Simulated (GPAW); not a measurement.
**Near-edge structure at the As K edge of zinc-blende (GaAs)₁₋ₓ(AlAs)ₓ at x = 0.25**

Aim: the As K edge in zinc-blende (GaAs)₁₋ₓ(AlAs)ₓ at x = 0.25, one member of a composition series.

Program: GPAW 26.7.0. Level of theory: X-ray absorption from dipole matrix elements to empty bands, plane-wave PAW LDA. Results are calculated unless marked as measured.

### Step 1. Starting point

The cell holds 16 atoms: 6 Ga, 8 As and 2 Al. Its edges and angles: a = 7.997 Å, b = 7.997 Å, c = 7.997 Å, α = 60.0°, β = 60.0°, γ = 60.0°. 16-atom zinc-blende cell, 2 of 8 Ga sites taken by Al at random, lattice constants typed for the ends and interpolated (Vegard).

Coordinates:

```cif
data_structure
_symmetry_space_group_name_H-M 'P 1'
_symmetry_Int_Tables_number 1
_cell_length_a 7.9974
_cell_length_b 7.9974
_cell_length_c 7.9974
_cell_angle_alpha 60.000
_cell_angle_beta 60.000
_cell_angle_gamma 60.000
_cell_volume 361.68
loop_
_atom_site_label
_atom_site_type_symbol
_atom_site_fract_x
_atom_site_fract_y
_atom_site_fract_z
_atom_site_occupancy
Ga1 Ga 0.99806 0.00145 0.99914 1
As2 As 0.12631 0.12513 0.12246 1
Ga3 Ga 0.00258 0.99953 0.50542 1
As4 As 0.12441 0.12192 0.62745 1
Ga5 Ga 0.99563 0.49954 0.00230 1
As6 As 0.12546 0.62526 0.12397 1
Al7 Al 0.00211 0.49897 0.50306 1
As8 As 0.12515 0.62184 0.62416 1
Ga9 Ga 0.49876 0.99856 0.99831 1
As10 As 0.62409 0.12478 0.12366 1
Al11 Al 0.50352 0.00161 0.49988 1
As12 As 0.62240 0.12505 0.62521 1
Ga13 Ga 0.49575 0.49978 0.99904 1
As14 As 0.62336 0.62235 0.12115 1
Ga15 Ga 0.49728 0.50144 0.49692 1
As16 As 0.62684 0.62458 0.62851 1
```

### Step 2. Relaxation

Bond lengths around the absorber set the edge shape, so the atoms are relaxed before any spectrum.

relax.py reads:

```python
import numpy as np
from ase import Atoms
from ase.parallel import parprint, paropen
from gpaw import GPAW, PW, FermiDirac, Mixer, MixerDif, setup_paths
from ase.optimize import BFGS

atoms = Atoms('GaAsGaAsGaAsAlAsGaAsAlAsGaAsGaAs',
    cell=[[0, 5.655, 5.655],
     [5.655, 0, 5.655],
     [5.655, 5.655, 0]],
    scaled_positions=[[0.99806, 0.001451, 0.999141],
     [0.126305, 0.125129, 0.122459],
     [0.002583, 0.999535, 0.505419],
     [0.124411, 0.12192, 0.627452],
     [0.995626, 0.499539, 0.002295],
     [0.125463, 0.625264, 0.123969],
     [0.002107, 0.49897, 0.503063],
     [0.125153, 0.621837, 0.624158],
     [0.498761, 0.998557, 0.998314],
     [0.624088, 0.12478, 0.123665],
     [0.503519, 0.001605, 0.499884],
     [0.6224, 0.125055, 0.625209],
     [0.495748, 0.499785, 0.999042],
     [0.62336, 0.622353, 0.12115],
     [0.497276, 0.501436, 0.49692],
     [0.626842, 0.62458, 0.628509]],
    pbc=True)
atoms.calc = GPAW(legacy_gpaw=True, mode=PW(400, force_complex_dtype=True), xc='LDA', setups={},
    kpts={'size': (3, 3, 3), 'gamma': True}, occupations=FermiDirac(0.08),
    charge=0, mixer=Mixer(0.1, 5, 50), maxiter=150,
    convergence={'density': 0.0001, 'eigenstates': 1e-6}, txt='relax.txt')
steps = []
opt = BFGS(atoms, logfile='-')
opt.attach(lambda: steps.append([atoms.get_potential_energy(), float(np.linalg.norm(atoms.get_forces(), axis=1).max())]))
done = opt.run(fmax=0.05, steps=30)
out = dict(done=bool(done), steps=steps, frac=atoms.get_scaled_positions().tolist())
import json
with paropen('out.json', 'w') as f:
    json.dump(out, f)
```

Command:

```console
$ OMP_NUM_THREADS=1 mpirun -n 4 gpaw python relax.py
```

Numbers of over 12 decimals in the logs are rounded to 6 here.

Log:

```text
Input parameters:
  convergence: {density: 0.0001,
                eigenstates: 1e-06}
  kpts: {gamma: True,
         size: (3, 3, 3)}
  maxiter: 150
  mixer: {backend: pulay,
          beta: 0.1,
          method: separate,
          nmaxold: 5,
          weight: 50}
  mode: {ecut: 400.0,
         force_complex_dtype: True,
         name: pw}
  occupations: {fixmagmom: False,
                name: fermi-dirac,
[...]
Forces in eV/Ang:
[...]
14 Ga   -0.01876   -0.00957   -0.03769
 15 As    0.02609    0.02047    0.00034
Step     Time          Energy          fmax
BFGS:    0 02:07:25      -78.382947        0.700503
BFGS:    1 02:07:42      -78.418308        0.505459
BFGS:    2 02:08:04      -78.465584        0.120902
BFGS:    3 02:08:17      -78.466561        0.065873
BFGS:    4 02:08:30      -78.467084        0.056842
BFGS:    5 02:08:44      -78.467699        0.043169
[key lines of the parts left out:]
Converged after 6 iterations.
Dipole moment: (-26.735924, -26.683437, -26.571592) |e|*Ang
Free energy:    -78.467699
Fermi level: 4.82540
```

It took 1.9 min on 4 MPI ranks of Arm Neoverse V1, shared host; peak memory 0.32 GiB; 7.6 min of CPU time.

In 5 steps the energy fell by 85 meV (energies extrapolated to zero smearing) and the largest force to 0.043 eV/Å. Atom 16 (As; the text counts from 1, the script from 0) is among those that moved most, by 0.04 Å.

### Step 3. The field without a hole

The ground state comes first: it tells whether the system has a gap, which decides how the excited electron is treated.

scf.py reads:

```python
import numpy as np
from ase import Atoms
from ase.parallel import parprint, paropen
from gpaw import GPAW, PW, FermiDirac, Mixer, MixerDif, setup_paths
from gpaw.test import gen
setup_paths.insert(0, '.')
gen('As', name='nch1s', xcname='LDA', corehole=(1, 0, 0), write_xml=True)
from gpaw.mpi import world
world.barrier()

atoms = Atoms('GaAsGaAsGaAsAlAsGaAsAlAsGaAsGaAs',
    cell=[[0, 5.655, 5.655],
     [5.655, 0, 5.655],
     [5.655, 5.655, 0]],
    scaled_positions=[[0.9985055, 0.0002857, 0.0005782],
     [0.1240094, 0.1242054, 0.1263815],
     [0.0006597, 0.9993822, 0.5016571],
     [0.1272886, 0.1243238, 0.6253068],
     [0.998258, 0.4995009, 0.00082],
     [0.1220262, 0.6248762, 0.1265237],
     [0.0003329, 0.4984126, 0.5010439],
     [0.1246252, 0.6241614, 0.6257029],
     [0.499305, 0.9988666, 0.998967],
     [0.6233493, 0.1235127, 0.1253245],
     [0.5014822, 0.9993812, 0.4998739],
     [0.6255587, 0.1258352, 0.6238623],
     [0.4971265, 0.4986938, 0.9986953],
     [0.623074, 0.6237661, 0.1235631],
     [0.4999947, 0.5013913, 0.4988753],
     [0.6261017, 0.625184, 0.6234875]],
    pbc=True)
atoms.calc = calc = GPAW(legacy_gpaw=True, mode=PW(400, force_complex_dtype=True), xc='LDA', setups={5: 'nch1s'},
    kpts={'size': (3, 3, 3), 'gamma': True}, occupations=FermiDirac(0.05),
    charge=0, mixer=Mixer(0.1, 5, 50), maxiter=150,
    convergence={'density': 0.0001, 'eigenstates': 1e-6}, txt='scf.txt')
energy = atoms.get_potential_energy() + calc.get_reference_energy()
ef = calc.get_fermi_level()
out = dict(energy=energy, fermi=ef, forces=atoms.get_forces().tolist())
parprint(f'all-electron energy {energy:.4f} eV, Fermi level {ef:.4f} eV')
ev = np.array([[calc.get_eigenvalues(k, s) for k in range(len(calc.get_ibz_k_points()))] for s in range(calc.get_number_of_spins())])
out['homo'], out['lumo'], out['counts'] = ev[ev < ef].max(), ev[ev > ef].min(), sorted(set((ev < ef).sum((0, 2)).tolist()))
out['filled'] = (ev[:, 0] < ef).sum(1).tolist()
import json
with paropen('out.json', 'w') as f:
    json.dump(out, f)
```

Command:

```console
$ OMP_NUM_THREADS=1 mpirun -n 4 gpaw python scf.py
```

Log:

```text
Input parameters:
  convergence: {density: 0.0001,
                eigenstates: 1e-06}
  kpts: {gamma: True,
         size: (3, 3, 3)}
  maxiter: 150
  mixer: {backend: pulay,
          beta: 0.1,
          method: separate,
          nmaxold: 5,
          weight: 50}
  mode: {ecut: 400.0,
         force_complex_dtype: True,
         name: pw}
  occupations: {fixmagmom: False,
                name: fermi-dirac,
                width: 0.05}
  setups: {5: nch1s}

Initialize ...

[... PAW data sets ...]

Reference energy: -821364.441814  # eV

Spin-paired calculation

[... convergence settings ...]
Symmetries present (total): 1
  [... symmetry matrices ...]

27 k-points: 3 x 3 x 3 Monkhorst-Pack grid
14 k-points in the irreducible part of the Brillouin zone
       k-points in crystal coordinates                weights
   0:     0.00000000    0.00000000    0.00000000          1/27
   1:     0.00000000    0.00000000    0.33333333          2/27
   2:     0.00000000    0.33333333   -0.33333333          2/27
   3:     0.00000000    0.33333333    0.00000000          2/27
   4:     0.00000000    0.33333333    0.33333333          2/27
   5:     0.33333333   -0.33333333   -0.33333333          2/27
   6:     0.33333333   -0.33333333    0.00000000          2/27
   7:     0.33333333   -0.33333333    0.33333333          2/27
   8:     0.33333333    0.00000000   -0.33333333          2/27
   9:     0.33333333    0.00000000    0.00000000          2/27
          ...
  13:     0.33333333    0.33333333    0.33333333          2/27

Wave functions: Plane wave expansion
  Cutoff energy: 400.000 eV
  Number of coefficients (min, max): 6534, 6615
  Pulay-stress correction: 0.000000 eV/Ang^3 (de/decut=0.000000)
  Using FFTW library
  Wavefunction extrapolation:
    Improved wavefunction reuse through dual PAW basis

Occupation numbers: Fermi-Dirac:
  width: 0.0500  # eV

Eigensolver
   Davidson(niter=2)

Densities:
  Coarse grid: 40*40*40 grid
  Fine grid: 80*80*80 grid
  Total Charge: 0.000000

Density mixing:
  Method: separate
  Backend: pulay
  Linear mixing parameter: 0.1
  old densities: 5
  Width of damping distribution: 1.1
  Damping of long wavelength oscillations: 50

[... Hamiltonian set-up ...]
Number of atoms: 16
Number of atomic orbitals: 64
Number of bands in calculation: 43
Number of valence electrons: 64
Bands to converge: occupied

... initialized

Initializing position-dependent things.

Density initialized from atomic densities
Creating initial wave functions:
  43 bands from LCAO basis set

                                        Ga

                 Ga         As Al
                                 Ga
                    As
          Ga            Ga
                     As
                             Ga
             As            As

                  As
                    AsAl

           As

Atomic positions and initial magnetic moments

Positions:
   0 Ga     0.004885    5.649818    5.648164    ( 0.0000,  0.0000,  0.0000)
   1 As     1.417069    1.415961    1.403655    ( 0.0000,  0.0000,  0.0000)
   2 Ga     8.488377    2.840602    5.655237    ( 0.0000,  0.0000,  0.0000)
   3 As     4.239161    4.255927    1.422868    ( 0.0000,  0.0000,  0.0000)
   4 Ga     2.829315    5.649786    8.469827    ( 0.0000,  0.0000,  0.0000)
   5 As     4.249166    1.405550    4.223733    ( 0.0000,  0.0000,  0.0000)
   6 Al     5.651927    2.835286    2.820406    ( 0.0000,  0.0000,  0.0000)
[...]
13 As     4.226147    4.222233    7.050881    ( 0.0000,  0.0000,  0.0000)
  14 Ga     5.656508    5.648610    5.662838    ( 0.0000,  0.0000,  0.0000)
  15 As     7.061237    7.066427    7.076021    ( 0.0000,  0.0000,  0.0000)

Unit cell:
           periodic     x           y           z      points  spacing
  1. axis:    yes    0.000000    5.655000    5.655000    40     0.1632
  2. axis:    yes    5.655000    0.000000    5.655000    40     0.1632
  3. axis:    yes    5.655000    5.655000    0.000000    40     0.1632

  Lengths:   7.997378   7.997378   7.997378
  Angles:   60.000000  60.000000  60.000000

Effective grid spacing dv^(1/3) = 0.1781

iter:   1   -79.754735
iter:   2   -79.366531   -2.28  -0.85
iter:   3   -78.596763   -1.59  -0.90
iter:   4   -78.514424   -3.25  -1.39
iter:   5   -78.500900   -2.53  -1.48
iter:   6   -78.493429c  -2.85  -1.93
iter:   7   -78.477248c  -4.32  -1.91
iter:   8   -78.469749c  -4.21  -2.09
iter:   9   -78.467815c  -4.60  -2.36
iter:  10   -78.467186c  -4.56  -2.70
iter:  11   -78.467160c  -6.08c -3.41
iter:  12   -78.467156c  -6.30c -3.58
iter:  13   -78.467154c  -6.50c -3.58
iter:  14   -78.467151c  -7.16c -3.79
iter:  15   -78.467151c  -7.97c -4.01c

Converged after 15 iterations.

Dipole moment: (-26.733665, -26.681072, -26.569717) |e|*Ang

Energy contributions relative to reference atoms: (reference = -821364.441814)

Kinetic:       +196.530196
Potential:     -175.181434
External:        +0.000000
XC:             -99.927530
Entropy (-ST):   -0.000214
Local:           +0.111724
SIC:             +0.000000
--------------------------
Free energy:    -78.467258
Extrapolated:   -78.467151

Showing only first 2 kpts
 Kpt  Band  Eigenvalues  Occupancy
  0    30      4.47235    1.99748
  0    31      4.48637    1.99667
  0    32      5.08121    0.00813
  0    33      5.40046    0.00001

  1    30      4.13494    2.00000
  1    31      4.13905    2.00000
  1    32      5.78558    0.00000
  1    33      6.17421    0.00000

Fermi level: 4.80617

Gap: 0.595 eV
Transition (v -> c):
  (s=0, k=0, n=31, [0.00, 0.00, 0.00]) -> (s=0, k=0, n=32, [0.00, 0.00, 0.00])
No difference between direct/indirect transitions

Forces in eV/Ang:
  0 Ga   -0.01874   -0.00438   -0.00123
  1 As   -0.00908   -0.00980    0.01499
  2 Ga   -0.00005    0.00222   -0.00556
  3 As    0.00848   -0.01760   -0.01366
  4 Ga   -0.00994   -0.00585    0.00284
  5 As   -0.00983    0.01477    0.01409
  6 Al    0.00506   -0.00247   -0.00149
[...]
13 As    0.01321    0.01203    0.00868
 14 Ga   -0.01884   -0.00894   -0.03508
 15 As    0.02126    0.01534    0.00215
Scalar-relativistic atomic LDA calculation for As (Arsenic, Z=33)
Core hole in 1s state (1s occupation: 2.0)
600 radial gridpoints.
|------------------------------------------------|
|------------------------------------------------|
[... the atom generator's iteration count ...]

Energy contributions:
-------------------------
Kinetic:    +2298.810624
XC:           -80.495842
Potential:  -4475.454781
-------------------------
Total:      -2257.139999

state      eigenvalue         ekin         rmax
-----------------------------------------------
1s^2.0 :  -429.649646   549.714764        0.030
2s^2.0 :   -54.524652   106.313752        0.170
2p^6.0 :   -47.885737   103.662753        0.136
3s^2.0 :    -6.960589    24.669262        0.522
3p^6.0 :    -4.903404    22.221985        0.521
3d^10.0:    -1.502997    17.049353        0.475
4s^2.0 :    -0.539904     3.098002        1.606
4p^3.0 :    -0.196323     1.805704        1.971
-----------------------------------------------
(units: Bohr and Hartree)

Generating PAW setup
Kinetic energy of the core from tauc = 2313.918695
Cutoffs:
rc(s)=2.000
rc(p)=2.000
rc(d)=2.000
rc(vbar)=1.800
rc(comp)=2.000
rc(nct)=2.000

Kinetic energy of the core states: 2287.197508
Charge: 0.0
Core electrons: 28.0
Valence electrons: 5.0
Pseudo-core charge: 1.220635
Shape function alpha=2.500
Pseudo-electron charge 6.693983
state    eigenvalue         norm
--------------------------------
4s(2) :    -0.539904     1.201804
*s    :     0.460096
4p(3) :    -0.196323     1.023247
*p    :     0.803677
*d    :     0.000000
--------------------------------

Diagonalizing with gridspacing h=0.050

state   all-electron     PAW
-------------------------------
4s:      -0.539904    -0.540221
4p:      -0.196323    -0.196570
*d:                    0.036990
*f:                    0.071517
-------------------------------
all-electron energy -821442.9090 eV, Fermi level 4.8062 eV
```

It took 37 s on 4 MPI ranks; peak memory 0.33 GiB; 2.5 min of CPU time.

The mesh shows a gap of 0.59 eV. The excited electron is kept all the same, so that all members of the series, with or without a gap, are treated alike.

### Step 4. Cell without a hole, the energy reference

The photon energy needs a difference of total energies, so the cell and mesh of the coming hole run are first run without a hole.

scf.py: that of step 3 with these lines changed.

```diff
@@ -32,3 +32,3 @@
 atoms.calc = calc = GPAW(legacy_gpaw=True, mode=PW(400, force_complex_dtype=True), xc='LDA', setups={5: 'nch1s'},
-    kpts={'size': (3, 3, 3), 'gamma': True}, occupations=FermiDirac(0.05),
+    kpts={'size': (3, 3, 3), 'gamma': True}, occupations=FermiDirac(0.02),
     charge=0, mixer=Mixer(0.1, 5, 50), maxiter=150,
```

Log:

```text
Input parameters:
  convergence: {density: 0.0001,
                eigenstates: 1e-06}
  kpts: {gamma: True,
         size: (3, 3, 3)}
  maxiter: 150
  mixer: {backend: pulay,
          beta: 0.1,
          method: separate,
          nmaxold: 5,
          weight: 50}
  mode: {ecut: 400.0,
         force_complex_dtype: True,
         name: pw}
  occupations: {fixmagmom: False,
                name: fermi-dirac,
[...]
4s(2) :    -0.539904     1.201804
*s    :     0.460096
4p(3) :    -0.196323     1.023247
*p    :     0.803677
*d    :     0.000000
--------------------------------

Diagonalizing with gridspacing h=0.050

state   all-electron     PAW
-------------------------------
4s:      -0.539904    -0.540221
4p:      -0.196323    -0.196570
*d:                    0.036990
*f:                    0.071517
-------------------------------
all-electron energy -821442.9090 eV, Fermi level 4.7901 eV
[key lines of the parts left out:]
Converged after 15 iterations.
Dipole moment: (-26.733545, -26.680952, -26.569565) |e|*Ang
Free energy:    -78.467227
Fermi level: 4.79008
```

It took 37 s on 4 MPI ranks; peak memory 0.33 GiB.

Reference energy: -821442.909 eV with the cores included.

[end of part 1 of 3]

[Banner, clock and machine lines of the logs are left out without a mark of their own.]

[Logs are printed without paths, hosts, clocks, repeated set-up lines and the standing remarks that a program may print on its own settings, such as how far it seeks lower states.]

[Hosts, paths, dates, database ids (printed as entryN), source tags and the programs' standing remarks are cut or masked in the printed files.]

[Lists of maxima count a maximum above −3 eV only where it reaches 4 % of the highest in the window and stands out from its surroundings by 2 % of it (1.5 % where it reaches 55 %); shoulders and weaker maxima are passed over, and of the rest the first, up to two pre-edge ones and the few strongest are named.]
